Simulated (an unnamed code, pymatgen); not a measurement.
**What does Mo4H3 look like in a diffractometer?**

Space group P-42m (no. 111), a = 4.0945 Å, c = 4.2533 Å.

| site | atom | x | y | z |
| --- | --- | --- | --- | --- |
| 4n | Mo | 0.2584 | 0.7416 | 0.7382 |
| 1d | H | 1/2 | 1/2 | 0 |
| 1c | H | 0 | 0 | 1/2 |
| 1a | H | 0 | 0 | 0 |

A made-up structure: cell and coordinates come from a PBEsol relaxation of a made-up starting structure.

Q: Which lines appear with Cu Kα (mean) X-rays, λ = 1.54184 Å between 10° and 65°, and how strong are they (lines of intensity 2 or more; isotropic B of 0.78 Å² (Mo) and 1.47 Å² (H))?

```
2θ (°)   d (Å)      I  hkl
37.581  2.3934  100.0  111
42.508  2.1267   16.6  002
44.242  2.0472   29.7  200
63.026  1.4749   18.5  202
64.355  1.4476    8.7  220
```

The strongest lines are 111 at 37.58°, 200 at 44.24° and 202 at 63.03°. These are simulated lines (pymatgen; kinematic powder X-ray diffraction, neutral independent atoms without anomalous dispersion, Lorentz-polarisation factor of an unpolarised beam without monochromator).

Intensity goes as |F|² × multiplicity × Lorentz-polarisation factor, with F = Σ f exp(−B s²) × Σ exp 2πi(hx + ky + lz) over the elements, s = sin θ/λ (f in electrons):

| hkl | s (Å⁻¹) | Mo: f·T × phase sum | H: f·T × phase sum | abs F | m | LP | I |
| --- | --- | --- | --- | --- | --- | --- | --- |
| 111 | 0.209 | 31.64 × (0.00-3.98i) | 0.43 × (1.00) | 125.9 | 8 | 16.6 | 100.0 |
| 002 | 0.235 | 30.05 × (-3.96) | 0.36 × (3.00) | 117.8 | 2 | 12.6 | 16.7 |
| 202 | 0.339 | 24.49 × (3.93) | 0.16 × (3.00) | 96.8 | 8 | 5.2 | 18.5 |

For 111, |F| is 98 % of what all atoms in phase would give; for 202 it is 98 %.

Q: Which lines appear with neutrons of λ = 1 Å between 2° and 50°, and how strong are they (lines of intensity 0.5 or more; isotropic B of 0.75 Å² (Mo) and 1.77 Å² (H))?

```
2θ (°)   d (Å)      I  hkl
13.502  4.2533    3.6  001
14.028  4.0945    5.4  100
19.518  2.9498    3.0  101
19.889  2.8952   11.9  110
24.117  2.3934  100.0  111
27.196  2.1267   37.1  002
28.273  2.0472   68.9  200
33.922  1.7140    8.3  112
34.590  1.6819    2.5  211
39.633  1.4749   13.2  202
40.412  1.4476    6.5  220
42.241  1.3876    1.9  212
42.797  1.3704    1.1  221
45.432  1.2948    3.5  310
46.243  1.2733   24.3  113
47.614  1.2387   46.6  311
49.394  1.1967   38.7  222
```

The strongest lines are 111 at 24.12°, 200 at 28.27° and 311 at 47.61°. These are simulated lines (pymatgen; kinematic powder neutron diffraction, constant wavelength, bound coherent scattering lengths of natural elements, Lorentz factor 1/(sin² θ cos θ), nuclear scattering alone).

Scattering powers: Mo Z = 42, b = 6.715 fm and H Z = 1, b = -3.739 fm. H scatters neutrons with a negative length.

Natural hydrogen adds a large incoherent background, which is why such samples are usually deuterated.

What the underlying runs cost (Mo4H3), all on 4 threads of Arm Neoverse V1, shared host:

| program | run | level | atoms | k-mesh | cutoff | wall time |
| --- | --- | --- | --- | --- | --- | --- |
| pymatgen | X-ray powder pattern | – | – | – | – | 1.5 s |
| pymatgen | neutron powder pattern | – | – | – | – | 1.5 s |
| unnamed code | cell relaxation | PBEsol | 7 | 6×6×6 | 420 eV | 13 s |

[Logs are printed without paths, hosts, clocks, repeated set-up lines and the standing remarks that a program may print on its own settings, such as how far it seeks lower states.]

[A formula made up here can match a known compound.]
